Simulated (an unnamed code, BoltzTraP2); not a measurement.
# Band extrema and thermoelectric coefficients of KAgF2 (invented, alpha-NaFeO2 type), part 3 of 3

Aim: where do the bands of KAgF2 (invented, alpha-NaFeO2 type) have their extrema, how heavy are electrons and holes, and what Seebeck coefficient follows?

unnamed code; DFT PBE, scalar-relativistic, plane waves, PAW.

So far, gap on the ground-state mesh (eV): step 2 (a first look on a coarse mesh) 1.87; step 3 (relaxation) 1.80; step 4 (tighter thresholds) 1.80; step 6 (curvature at the band edges) 1.80.

## Step 8: BoltzTraP2

A public code on the same bands checks the own sums.

This step: DFT PBE, scalar-relativistic, plane waves, PAW; rigid bands, constant relaxation time (BoltzTraP2 26.3.1).

Started as:

```console
$ btp2 -vv -n 2 interpolate -m 5 -e -0.1 -E 0.1 boltztrap.boltztrap
$ btp2 -vv -n 2 integrate interpolation.bt2 250:800:250
```

Numbers of over 12 decimals in the logs are rounded to 6 here.

The log of the run:

```text
[... loader messages cut ...]
INFO    │ successfully loaded a VASP calculation
INFO    │ Fermi energy: 0.222640
INFO    │ Number of independent second-order linear response tensors: 2
INFO    │ Nvalence (before BANDANA) = 42.0
INFO    │ BANDANA output
INFO    │ 16 0.146059 0.154662 True
INFO    │ 17 0.151984 0.162213 True
INFO    │ 18 0.156076 0.162471 True
INFO    │ 19 0.179320 0.188964 True
INFO    │ 20 0.183953 0.189631 True
INFO    │ 21 0.255646 0.400046 True
INFO    │ Nvalence (after BANDANA chops off low and high lying bands) = 10.0
INFO    │ there are 580 irreducible k points in the input
INFO    │ 2900 irreducible k points have been requested
INFO    │ 12 unique rotations
INFO    │ 34800 total k points in the sphere
INFO    │ 3055 irreducible k points have been generated
INFO    │ the interpolation took 1.17 s
INFO    │ about to save the results to <dir>
INFO    │ saving the results took 0.103 s
INFO    │ successfully loaded a BT2 calculation
INFO    │ Fermi energy: 0.222640
INFO    │ sucessfully loaded interpolation.bt2
INFO    │ rebuilding the bands took 0.905 s
INFO    │ computing the DOS took 0.492 s
INFO    │ smoothing the DOS took 0.000603 s
INFO    │ Temperatures: [250. 500. 750.]
INFO    │ Fermi level from DFT: 0.222640
INFO    │ Refined Fermi level: 0.222786
INFO    │ Intrinsic chemical potential for each T: [0.22278638 0.22278638 0.22278638]
INFO    │ Chemical potentials: [0.1680154  0.16841085 0.16880631 0.16920177 0.16959723 0.16999269
INFO    │  ...
INFO    │ computing the FD moments took 0.138 s
INFO    │ trace output file: interpolation.trace
INFO    │ conductivity/seebeck output file: interpolation.condtens
INFO    │ Hall coefficient output file: interpolation.halltens
INFO    │ JSON output file: interpolation.btj
```

The job ended after 5.9 s (2 threads of Arm Neoverse V2, shared host; peak memory 0.74 GiB; 6.7 s of CPU time).

Resolved: 1.6 or more steps of the interpolation mesh to the thermal or Fermi wavevector, and some 400 points in the thermal shell; interpolated between the rows of .condtens and .halltens to the stated doping; y agrees with x. Transport, by row:

```tsv
T (K)	doping (cm^-3, + holes)	mu - E_VBM (eV)	S x (uV/K)	S z (uV/K)	sigma/tau x (1/(Ω m s))	sigma/tau z (1/(Ω m s))	kappa_e/tau x (W/(m K s))	kappa_e/tau z (W/(m K s))	R_H xyz, B along z (cm³/C)	resolved by the mesh
250	-1.00e21	2.368	-12.9	-14.1	4.39e19	3.18e19	2.49e14	1.90e14	-0.00605	yes
250	-3.00e20	2.07	-30.1	-30.6	1.45e19	1.19e19	8.37e13	7.05e13	-0.0204	yes
250	-1.00e20	1.93	-63.5	-63.5	4.91e18	4.26e18	2.87e13	2.41e13	-0.0634	yes
250	-3.00e19	1.851	-125.9	-126.8	1.55e18	1.32e18	7.90e12	6.80e12	-0.206	no
250	-1.00e19	1.81	-205	-204.6	5.30e17	4.54e17	2.50e12	2.17e12	-0.606	no
250	-1.00e18	1.753	-395.8	-394.1	5.40e16	4.66e16	2.40e11	2.11e11	-5.96	no
250	1.00e18	0.175	873.6	878.4	2.97e15	8.88e14	6.71e9	2.12e9	5.43	yes
250	1.00e19	0.1254	675.3	680.2	2.97e16	8.88e15	6.74e10	2.15e10	0.543	yes
250	3.00e19	0.1017	580.6	585.5	8.91e16	2.66e16	2.02e11	6.44e10	0.181	yes
250	1.00e20	0.0756	476.9	481.9	2.96e17	8.85e16	6.72e11	2.14e11	0.0543	yes
250	3.00e20	0.0516	382.5	387.4	8.81e17	2.64e17	2.00e12	6.39e11	0.0182	yes
250	1.00e21	0.0244	279.4	284.2	2.86e18	8.57e17	6.54e12	2.10e12	0.00548	yes
500	-1.00e21	2.364	-31.8	-25.7	4.25e19	3.13e19	5.07e14	3.63e14	-0.00623	yes
500	-3.00e20	2.065	-64.4	-61.1	1.42e19	1.17e19	1.61e14	1.31e14	-0.0208	yes
500	-1.00e20	1.919	-119.6	-117	4.90e18	4.18e18	5.19e13	4.32e13	-0.0628	yes
500	-3.00e19	1.826	-202.2	-201.1	1.51e18	1.29e18	1.48e13	1.23e13	-0.208	yes
500	-1.00e19	1.766	-290.1	-289.2	5.09e17	4.36e17	4.79e12	4.03e12	-0.619	yes
500	-1.00e18	1.662	-485.3	-484.3	5.12e16	4.39e16	4.72e11	3.98e11	-6.17	yes
500	1.00e18	0.3916	911.7	924.2	1.90e15	6.04e14	5.58e9	2.49e9	7.01	yes
500	1.00e19	0.2924	713.3	725.8	1.90e16	6.04e15	5.58e10	2.49e10	0.701	yes
500	3.00e19	0.245	618.6	631.1	5.69e16	1.81e16	1.67e11	7.47e10	0.234	yes
500	1.00e20	0.193	514.8	527.3	1.89e17	6.02e16	5.58e11	2.49e11	0.0702	yes
500	3.00e20	0.1453	419.9	432.5	5.65e17	1.80e17	1.67e12	7.47e11	0.0234	yes
500	1.00e21	0.0921	315.5	328.5	1.85e18	5.92e17	5.57e12	2.50e12	0.00708	yes
750	-1.00e21	2.358	-48.2	-36.6	4.21e19	3.06e19	7.46e14	4.99e14	-0.00625	yes
750	-3.00e20	2.055	-93.7	-88.2	1.40e19	1.14e19	2.28e14	1.78e14	-0.0208	yes
750	-1.00e20	1.899	-161.3	-157.1	4.84e18	4.08e18	7.31e13	5.89e13	-0.0626	yes
750	-3.00e19	1.787	-252.5	-249.3	1.48e18	1.26e18	2.12e13	1.72e13	-0.208	yes
750	-1.00e19	1.706	-343.2	-340.3	4.96e17	4.22e17	6.99e12	5.68e12	-0.623	yes
750	-1.00e18	1.553	-539.8	-537	4.98e16	4.24e16	6.94e11	5.65e11	-6.23	yes
750	1.00e18	0.6156	925.6	942.3	1.42e15	4.83e14	4.37e9	2.15e9	8.47	yes
750	1.00e19	0.4668	727.2	743.9	1.42e16	4.83e15	4.37e10	2.15e10	0.847	yes
750	3.00e19	0.3957	632.5	649.2	4.24e16	1.45e16	1.31e11	6.45e10	0.283	yes
750	1.00e20	0.3178	528.7	545.4	1.41e17	4.82e16	4.39e11	2.15e11	0.0848	yes
750	3.00e20	0.2464	433.8	450.6	4.22e17	1.44e17	1.32e12	6.45e11	0.0283	yes
750	1.00e21	0.167	329.2	346.4	1.39e18	4.76e17	4.38e12	2.15e12	0.00856	yes
```

## Step 9: Summary of results

* gap: 1.796 eV, indirect
* valence-band maximum: L
* conduction-band minimum: Γ
* electron masses (mₑ): 0.535, 0.536, 0.609
* hole masses (mₑ): 2.49, 6.27, 44.8
* hole valleys: 3
* Seebeck coefficient at 300 K, n-type 1e19 cm⁻³ (x, y, z): -228, -228, -227 µV/K
* Seebeck coefficient at 300 K, p-type 1e19 cm⁻³ (x, y, z): 687, 687, 694 µV/K

What this shows: KAgF2 (invented, alpha-NaFeO2 type) has an indirect gap of 1.80 eV at this level, from L to Γ, with conductivity masses of 0.56 mₑ (from the curvature) for electrons and 5.1 mₑ for holes. The conduction valley is nearly isotropic. At 1e20 cm⁻³ and 300 K the power factor over τ is larger for holes, by a factor of 1.7; equal relaxation times are assumed, which favours heavy bands. Between 1e17 and 1e18 cm⁻³ the Seebeck coefficient of holes falls by 198 µV/K, the (k/e) ln 10 = 198 µV/K a decade of a non-degenerate gas. At 300 K and 1e18 cm⁻³ the holes give a Lorenz number of 0.82e-8 V²/K², against 1.86e-8 for one parabolic band: bands that are flat along one direction or narrow against kT pull it down (1.49e-8 in two dimensions). Holes this heavy tend to trap themselves as small polarons, for which band transport fails. Semilocal functionals usually give gaps that are too small, and light masses that are too light along with them. Spin–orbit coupling is left out, which can shift and split bands of the heavier elements. The structure was built on a prototype and is not known to exist; its stability against other structures was not tested. Heavy hole masses rest on level differences of a few meV, which the changing plane-wave count disturbs at this cutoff; they can be off by a quarter.

[Launcher and loader lines and one remark on files are left out of these logs.]

[Logs are printed without paths, hosts, clocks, repeated set-up lines and the standing remarks that a program may print on its own settings, such as how far it seeks lower states.]

[Hosts, paths, dates, database ids (printed as entryN), source tags and the programs' standing remarks are cut or masked in the printed files.]
